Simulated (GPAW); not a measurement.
## HfGe2N4 monolayer: dipole along the normal against field, fitted and tested on a withheld row

System: HfGe2N4 monolayer, 4 N, 2 Ge and 1 Hf in the cell. Cell as run: a = 3.115, b = 3.115, c = 21.451 Å, angles 90.0, 90.0, 120.0°, 7 atoms. From the study “HfGe2N4 monolayer in an electric field”.

Method: GPAW, PAW setups; layer in a repeated cell with vacuum, relaxation of atoms and in-plane cell; induced dipole against applied field (GPAW 26.7.0). Settings shared by all rows: cutoff 500 eV. The levels nearest the Fermi level on the mesh lie 1.69 eV apart, so the slab is gapped there: the smearing puts the Fermi level inside the gap, and from either face the ionisation energy is the work function plus 0.88 eV. Both are Kohn-Sham levels on the mesh, and semilocal gaps are too small, so the affinity tends to come out too large and the ionisation energy too small. The layer's cell and atoms come from the relaxation; spin-orbit coupling and temperature are left out.

Results; the value marked ? is withheld:

| field (V/Å) | dipole along the normal (e·Å) |
| --- | --- |
| -0.2 | -0.0782 |
| -0.1 | -0.0391 |
| -0.05 | -0.0195 |
| 0 | 0.0010 |
| 0.05 | 0.0195 |
| 0.1 | ? |
| 0.2 | 0.0782 |
| 0.3 | 0.1173 |

Fit the rows given and predict the dipole along the normal at field = 0.1 V/Å.

**Law.** In a weak field the induced dipole is proportional to the field, so the points should lie on a straight line whose intercept is the permanent dipole. In symbols, p = c0 + c1 F, with dipole along the normal in e·Å.

**Fit.** Least squares on 7 rows: the means are 0.0285714 for F and 0.0113143 for the value; the sums about the means are Sxx = 0.179286 and Sxy = 0.0700671. So c1 = Sxy/Sxx = 0.390813 and c0 = 0.0113143 − c1 × 0.0285714 = 1.4821e-4.

| field (V/Å) | computed | fit | computed − fit |
| --- | --- | --- | --- |
| -0.2 | -0.0782 | -0.07801 | -0.00019 |
| -0.1 | -0.0391 | -0.03893 | -0.00017 |
| -0.05 | -0.0195 | -0.01939 | -0.00011 |
| 0 | 0.0010 | 0.00015 | 0.00085 |
| 0.05 | 0.0195 | 0.01969 | -0.00019 |
| 0.2 | 0.0782 | 0.07831 | -0.00011 |
| 0.3 | 0.1173 | 0.11739 | -0.00009 |

The slope, 0.391 e Å²/V, is the response of the cell; times 14.40 eV Å it is a polarisability volume α of 5.63 Å³. Over the cell's area of 8.401 Å², 4πα/A = 8.42 Å, which in a slab model is d (1 − 1/ε).

**Prediction.** At field = 0.1 V/Å the law predicts 0.03923 e·Å. The computed value is 0.0391 e·Å, 0.00013 below the prediction (0.3 % of it). The row lies between fitted rows, so this is an interpolation. The miss is smaller than the rms residual of the fit, 0.00035.

Wall times in the study that this comes from, which may hold more runs than are used here (GPAW, whole script, PBE, HfGe2N4, 7 atoms, k-mesh 12×12, cutoff 500 eV): 8 runs, 46 s to 2.7 min each, on 1 thread of Intel Xeon Platinum 8581C at 2.30GHz (Emerald Rapids), shared host.

[Hosts, paths, dates, database ids (printed as entryN), source tags and the programs' standing remarks are cut or masked in the printed files.]
